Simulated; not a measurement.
# Twisted fluorographene bilayer, 53.99° (728 atoms): from LDA to hybrid functionals, part 2 of 2

Wanted: a ladder of functionals for twisted fluorographene bilayer, 53.99° (728 atoms) at one geometry.

Kohn-Sham DFT, PBE+D4, PAW (set soft_2), plane waves.

The cell: 364 C and 364 F. Beside vacuum, support functions can miss their usual error bounds without a warning. Only the Γ point is sampled, in a cell whose shortest periodic width is 21 Å.

So far. Step 4 (Functional LDA (no dispersion)): Forces differ from the reference by 336 meV/Å r.m.s., 88 % of their size; the gap by -0.19 eV. Step 5 (Functional HSE06+D4, support functions): Forces differ from the reference by 383 meV/Å r.m.s., 100 % of their size; the gap by +1.7 eV. It took 95 s and 18 cycles; the reference's time can't be set against it, since the two runs asked for unlike analyses.

## 6. Functional PBEsol+D4

PBEsol restores the gradient expansion of exchange for slowly varying densities and usually gives shorter bonds in solids than PBE. Besides, the parameters of the dispersion term change with the functional.

This step: Kohn-Sham DFT, PBEsol+D4, PAW (set soft_2), plane waves.

File input.yaml:

```yaml
crystal:
  lattice:
    - [24.8024, 0.0, 0.0]
    - [-12.4012, 21.47951, 0.0]
    - [0.0, 0.0, 25.14]
  atoms:
    [... the 728 atom lines of step 2 ...]
kpoints:
  mp_grid: { grid: [1, 1, 1] }
hamiltonian:
  xc: pbesol
  dispersion: d4
scf:
  occupations: { method: fermi_dirac, width: 0.025 }
output:
  forces: true
  populations: true
  dos:
    method: { smearing: { sigma: 0.08 } }
    de: 0.1
    projected: { site_lists: { C: [C], F: [F] } }
  eigenvalues: true
```

Started as:

```sh
$ dft run input.yaml --threads 32 --pin off --max-ram 143360MiB --backend cuda --events-out ev --progress --plain --runs-dir out
```

Numbers of over 12 decimals in the logs are rounded to 6 here.

What it wrote:

```text
[...]
GPU FFT provider: cuFFT
GPU libraries: cuBLAS 13.8.1, cuFFT 12.4.0, cuSOLVER 12.3.2
[...]
Crystal: 728 atoms, lattice volume = 13393.169 Å³
Basis set: ecut = 420 eV, 261715 PW (Γ), exchange–correlation on 360×360×360 points (8 copies of the dense FFT grid, shifted against one another)
Bands: 2730, of which v1, the nominal top of the filled ones, is band 2002 counted from 1 (2001 counted from 0)
Symmetry: 1 space group operations
[...]
k-points: 1
[...]
GPU buffer pool allocated for 5832000 grid points (all kernels)
[...]
SCF iter   1: F=—  HF=-380824.645767 eV  |F-HF|=—  |Δ(HF+E_count)|=         —  Δρ=8.46e-3  dr2=6.27e0  ethr=1.77e-3  ⟨swp⟩=8.0  Hψ=11458  notcnv=0  defer=702
[...]
SCF iter   9: F=—  HF=-380823.297049 eV  |F-HF|=—  |Δ(HF+E_count)|=   4.38e-6  Δρ=2.03e-6  dr2=2.87e-7  ethr=4.17e-11  ⟨swp⟩=2.0  Hψ=4012  notcnv=0  defer=720
SCF iter  10: F=-380823.297050 eV  HF=-380823.297050 eV  |F-HF|=8.85e-9  |Δ(HF+E_count)|=   2.85e-7  Δρ=9.34e-7  dr2=7.45e-8  ethr=2.50e-12  ⟨swp⟩=29.0  Hψ=20334  notcnv=0
SCF 1 converged in 10 iterations: F = -380823.297050 eV  dr2 = 7.45e-8
[...]
SCF converged after 10 iterations
Free energy (F): -380823.297050 eV
[...]
Internal energy: -380823.297050 eV  (E = F + TS)
E sigma→0 (E₀):  -380823.297050 eV
Fermi energy:    -0.454646 eV
[...]
Σ components = -380823.297050   (vs F -380823.297050, Δ=0.00e0)
--- Forces (eV/Å), atoms counted from 1 ---
[... 728 lines of forces left out ...]
  max |Σ_I F_I| component: 3.98e-4 eV/Å
--- Band table (eV) ---
[... left out ...]
--- Löwdin populations: 728 sites ---
  site symbol       q [e]
[... 728 lines, one an atom, left out ...]
  spilling = 0.006687 (of n_electrons = 4004.000000)
```

The job ended after 21 s (1 × NVIDIA GB200 with 32 threads of Arm Neoverse V2, shared host; peak memory 7.7 GiB).

That memory is the host's; the program planned up to 70.4 GiB on the GPU.

Forces differ from the reference by 158 meV/Å r.m.s., 41 % of their size; the gap by -0.14 eV.

## 7. Functional PBE0+D4, support functions

PBE0 mixes in a quarter of exact exchange at all ranges. Besides, the parameters of the dispersion term change with the functional, the program derives a nominal cutoff of 631 eV for this run, against the reference's 420 and the basis becomes support functions.

This step: Kohn-Sham DFT, PBE0+D4, PAW (set soft_2), localised support functions (medium).

input.yaml, the sections that differ from step 6:

```yaml
hamiltonian:
  xc: pbe0
  dispersion: d4
scf:
  occupations: { method: fermi_dirac, width: 0.025 }
  eigensolver: { kind: { support_functions: { accuracy: medium } } }
  mixing: { beta: 0.2 }
  max_iter: 150
output:
  forces: true
  populations: true
  dos:
    method: { smearing: { sigma: 0.08 } }
    de: 0.1
    projected: { site_lists: { C: [C], F: [F] } }
# crystal, kpoints: as in step 6
```

What it wrote:

```text
[...]
GPU FFT provider: cuFFT
GPU libraries: cuBLAS 13.8.1, cuFFT 12.4.0, cuSOLVER 12.3.2
[...]
Crystal: 728 atoms, lattice volume = 13393.169 Å³
Basis set: ecut = 631 eV, 481759 PW (Γ), exchange–correlation on 432×432×432 points (8 copies of the dense FFT grid, shifted against one another)
Bands: 2403, of which v1, the nominal top of the filled ones, is band 2002 counted from 1 (2001 counted from 0)
Symmetry: 1 space group operations
k-points: 1
[...]
GPU buffer pool allocated for 10077696 grid points (all kernels)
[...]
Frozen-core exchange: fock
SCF iter   1: F=—  HF=-385255.678542 eV  |F-HF|=—  |Δ(HF+E_count)|=         —  Δρ=9.29e-2  dr2=5.61e2  ethr=1.00e-1
[...]
SCF iter  19: F=—  HF=-385229.033900 eV  |F-HF|=—  |Δ(HF+E_count)|=   5.42e-6  Δρ=1.45e-6  dr2=1.49e-7  ethr=6.45e-12  κ⁻¹=6.6e-7(r=8)
SCF iter  20: F=-385229.033902 eV  HF=-385229.033902 eV  |F-HF|=1.87e-8  |Δ(HF+E_count)|=   2.17e-6  Δρ=4.23e-7  dr2=1.75e-8  ethr=3.72e-12
[...]
SCF 1 converged in 20 iterations: F = -385229.086292 eV  dr2 = 1.75e-8
[...]
SCF converged after 20 iterations
[...]
Free energy (F): -385229.086292 eV
Frozen-core exchange: fock
[...]
Internal energy: -385229.086292 eV  (E = F + TS)
E sigma→0 (E₀):  -385229.086292 eV
Fermi energy:    -0.723961 eV
[...]
E_exx,outside = -0.000271  (E_exx less half of what E_band holds of it)
[...]
Σ components = -385229.086292   (vs F -385229.086292, Δ=-1.16e-10)
[...]
--- Forces (eV/Å), atoms counted from 1 ---
[... 728 lines of forces left out ...]
  max |Σ_I F_I| component: 8.03e-3 eV/Å
--- Band table (eV) ---
[... left out ...]
[...]
--- Löwdin populations: 728 sites ---
  site symbol       q [e]
[... 728 lines, one an atom, left out ...]
  spilling = 0.006799 (of n_electrons = 4004.000000)
```

It took 1.9 min on 1 × NVIDIA GB200 with 32 threads; peak memory 14 GiB.

That memory is the host's; the program planned up to 56.8 GiB on the GPU.

Keys that differ from the reference: hamiltonian.xc = "pbe0", support_functions.accuracy = "medium", scf.max_iter = 150 and scf.mixing.beta = 0.2.

Forces differ from the reference by 377 meV/Å r.m.s., 99 % of their size; the gap by +2.5 eV. It took 1.9 min and 20 cycles; the reference's time can't be set against it, since the two runs asked for unlike analyses.

## 8. What each setting buys

Each row is set against the plane-wave reference (Kohn-Sham DFT, PBE+D4, PAW (set soft_2), plane waves; r.m.s. force component 0.381 eV/Å). Times are for 1 × NVIDIA GB200 with 32 threads of Arm Neoverse V2, shared host. The reference's time includes grids, which some other runs skip.

```tsv
run	Δ force, r.m.s. (meV/Å)	share of r.m.s. force (%)	Δ gap (eV)	cycles	time	host memory (GiB)	planned on the GPU (GiB)
reference	-	-	-	10	23 s	7.8	70
functional r2SCAN+D4 (500 eV)	154	40.3	0.450	10	32 s	9.6	93
functional LDA (no dispersion)	336	88.1	-0.191	10	19 s	7.6	71
functional HSE06+D4, support functions	383	100	1.74	18	95 s	14	56
functional PBEsol+D4	158	41.5	-0.139	10	21 s	7.7	70
functional PBE0+D4, support functions	377	98.8	2.50	20	1.9 min	14	57
```

## 9. What the reference run shows

With the settings judged, the reference run is read for its physics.

Length of the force by element:

```tsv
element	coordination	atoms	mean length of the force (eV/Å)	spread	least	most
C	all	364	0.746	0.331	0.0698	1.78
F	all	364	0.388	0.236	0.0357	1.33
```

Löwdin charges by element (they lack the spilled electrons, 0.037 e an atom on average):

```tsv
element	coordination	atoms	mean charge (e)	spread	least	most
C	all	364	0.291	0.0031	0.280	0.303
F	all	364	-0.217	0.0061	-0.236	-0.199
```

By region:

```tsv
region	atoms	mean length of the force (eV/Å)
layer 1	364	0.545
layer 2	364	0.588
```

States in the cell by windows of 1 eV, zero at the Fermi level; some projections on atomic orbitals stand beside the total:

```tsv
from (eV)	to (eV)	total	F p	C p	C s
-14	-13	54.0	7.0	26.8	16.6
-13	-12	90.0	13.6	46.7	24.8
-12	-11	96.0	23.0	46.1	22.8
-11	-10	172.8	94.0	43.3	15.5
-10	-9	287.8	140.4	117.3	7.6
-9	-8	381.0	229.8	132.7	2.6
-8	-7	283.5	138.7	135.7	4.6
-7	-6	249.2	181.8	59.6	5.5
-6	-5	572.2	510.9	38.1	17.5
-5	-4	340.5	300.6	28.3	9.1
-4	-3	219.5	158.3	54.2	5.3
-3	-2	157.7	93.9	61.4	1.4
-2	-1	32.2	14.4	17.5	0.0
-1	1	0.0	0.0	0.0	0.0
1	2	6.4	1.4	4.0	0.1
2	3	45.3	10.6	28.7	0.4
3	4	114.7	20.7	74.8	6.3
4	5	101.5	17.8	67.4	4.7
```

The curve was stored every 0.10 eV, coarse against its broadening of 0.08 eV, so these counts are rough.

Between -26 and -14 eV lie 587 more states.

The stored curve holds about 3524 of the 4004 electrons; the rest, give or take the few that broadening carries across the Fermi level, lie in deeper levels below its range.

Not all projections were asked for or kept, so they needn't add up to the total.

The levels nearest the highest filled one (over half full), pooled over k-points and spins:

```tsv
level less the highest filled one (eV)	occupation
-0.261	2
-0.252	2
-0.0418	2
-0.023	2
-0.0024	2
0	2
3.03	0
3.31	0
3.56	0
3.56	0
3.57	0
3.59	0
```

Planar average of the electrostatic potential energy along the normal, with the Fermi level as zero, after a running mean with a triangular window 4 Å wide at its base:

```tsv
height (Å)	potential energy (eV)
0.0	6.19
0.7	6.18
1.4	6.18
2.1	6.18
2.8	6.18
3.6	6.18
4.3	6.18
5.0	6.17
5.7	5.99
6.4	4.81
7.1	2.45
7.8	-1.82
8.5	-6.52
9.2	-10.07
10.1	-9.93
10.8	-6.31
11.5	-1.66
12.2	1.64
12.8	1.88
13.5	-0.76
14.2	-5.46
14.9	-9.34
15.8	-10.49
16.5	-7.30
17.2	-2.80
17.9	1.79
18.6	4.45
19.3	5.88
20.0	6.18
20.7	6.20
21.4	6.19
22.2	6.19
22.9	6.19
23.6	6.19
24.3	6.19
25.0	6.19
```

Mean Löwdin charges: C +0.29, F -0.22 e (they miss 0.68 % of the electrons, so they add up to more than the cell's charge). Charges this small depend on the projection, at times even in sign. The potential stands 7.72 eV above the highest filled level over the upper face and 7.71 eV under the lower one, a reading of the ionisation potential at this level.

## 10. Local order

These statistics describe the geometry on which the runs were made.

Normalised to the volume that the atoms fill. g(r), total and by pair (bins of 0.2 Å):

```tsv
r (Å)	total	C-C	C-F	F-F
1.30	1.69	0.00	3.38	0.00
1.50	1.88	7.35	0.07	0.00
1.70	0.13	0.52	0.00	0.00
1.90	0.00	0.00	0.00	0.00
2.10	0.00	0.00	0.00	0.00
2.30	1.21	0.00	2.42	0.00
2.50	2.00	2.98	1.01	2.99
2.70	1.44	2.80	0.00	2.98
2.90	2.33	0.01	4.53	0.24
3.10	0.58	2.11	0.00	0.22
3.30	0.05	0.00	0.00	0.21
3.50	1.21	0.00	1.57	1.70
3.70	0.06	0.00	0.00	0.22
3.90	0.32	1.10	0.00	0.18
4.10	0.45	1.33	0.14	0.17
4.30	0.99	0.00	1.84	0.29
4.50	1.51	1.93	0.58	2.95
4.70	1.07	0.00	2.06	0.15
4.90	0.17	0.00	0.28	0.14
5.10	0.91	0.74	0.28	2.35
5.30	1.16	0.72	1.54	0.85
5.50	0.56	1.43	0.33	0.13
5.70	0.78	0.13	1.44	0.12
5.90	0.24	0.26	0.23	0.23
6.10	0.41	0.86	0.23	0.34
6.30	0.78	0.33	0.72	1.32
6.50	0.52	1.34	0.21	0.32
6.70	0.46	0.42	0.55	0.34
```

Bonds by pair of elements; cutoffs follow the first minimum of g(r), held within bounds set by covalent radii, and pairs that aren't listed don't count as bonded:

```tsv
pair A-B	cutoff (Å)	bonds	mean length (Å)	spread (Å)	shortest (Å)	B about A	A about B
C-C	1.85	546	1.58	0.014	1.53	3	3
C-F	1.62	364	1.38	0.014	1.33	1	1
```

How many atoms have how many bonded neighbours:

```tsv
element	mean	1	4
C	4	0	364
F	1	364	0
```

Counting bonds as in the table, all C atoms have 4 and all F atoms have 1 bonded neighbour.

A closer look about C626, which bears the longest force: 14 atoms, nearest first, numbered in the order of the input, with positions taken from that point.

```tsv
atom	x	y	z	distance (Å)	bonds	Löwdin charge (e)	Fx	Fy	Fz (eV/Å)
C626	0.00	0.00	0.00	0.00	4	0.29	-0.41	-1.70	-0.32
F628	0.00	-0.04	-1.37	1.37	1	-0.22	-0.06	0.22	0.06
C621	0.80	1.21	0.48	1.53	4	0.30	0.42	1.08	0.29
C657	-1.51	0.04	0.48	1.59	4	0.29	0.38	0.50	0.20
C625	0.68	-1.38	0.48	1.61	4	0.30	-0.28	0.22	0.61
F623	0.80	1.23	1.84	2.36	1	-0.22	0.03	-0.17	0.21
F659	-1.52	0.05	1.87	2.41	1	-0.22	0.02	-0.14	-0.40
F627	0.68	-1.39	1.86	2.42	1	-0.22	-0.03	0.10	-0.17
C622	0.13	2.56	0.00	2.56	4	0.29	0.09	-0.03	-0.39
C658	-2.18	1.39	-0.01	2.58	4	0.29	-0.71	-0.24	0.08
C590	2.32	1.17	-0.01	2.60	4	0.29	-0.22	-1.54	-0.46
C594	2.16	-1.45	0.00	2.60	4	0.30	0.54	-0.14	-0.46
C662	-2.33	-1.23	-0.01	2.63	4	0.29	0.48	0.40	-0.30
C630	-0.15	-2.64	0.01	2.64	4	0.29	0.17	0.14	-1.21
```

The column of bonds counts only the pairs C-C within 1.85 Å, C-F within 1.62 Å; other neighbours, such as metal atoms beside each other in a compound, aren't counted, and periodic images can show an atom twice.

## 11. Outcome

| Item | Value |
| --- | --- |
| free energy per atom | -529.1685 eV/atom |
| r.m.s. force component | 0.3813 eV/Å |
| gap (highest filled to lowest empty level) | 3.034 eV |
| potential in mid-vacuum, over the Fermi level | 6.186 eV |
| wall time of the 6 DFT runs | 5.1 min |

What this shows: In order of size, the gap is 2.84 eV (LDA), 2.90 eV (PBEsol), 3.03 eV (PBE), 3.48 eV (r2SCAN), 4.77 eV (HSE06, in support functions) and 5.53 eV (PBE0, in support functions). Among the changes of functional, dispersion, potentials or spin set against this reference that can be judged, functional LDA (no dispersion) moves the forces most, by 336 meV/Å r.m.s. (88 %). Left aside here: functional HSE06+D4, support functions (383 meV/Å) and functional PBE0+D4, support functions (377 meV/Å). The gap changes by +1.74 eV with HSE06 (besides, the parameters of the dispersion term change with the functional, the program derives a nominal cutoff of 631 eV for this run, against the reference's 420 and the basis becomes support functions).

Between filled and empty levels lie 3.03 eV (at Γ alone); a semilocal functional tends to put such gaps too low. The potential stands 7.72 eV above the highest filled level over the upper face and 7.71 eV under the lower one, a reading of the ionisation potential at this level. Counting bonds as in the table, all C atoms have 4 and all F atoms have 1 bonded neighbour.

Caveats: The geometry was built by rule, was displaced at random and isn't relaxed at this level: its force components are 0.38 eV/Å r.m.s.

[Logs are printed without paths, hosts, clocks, repeated set-up lines and the standing remarks that a program may print on its own settings, such as how far it seeks lower states.]

[Hosts, paths, dates, database ids (printed as entryN), source tags and the programs' standing remarks are cut or masked in the printed files.]
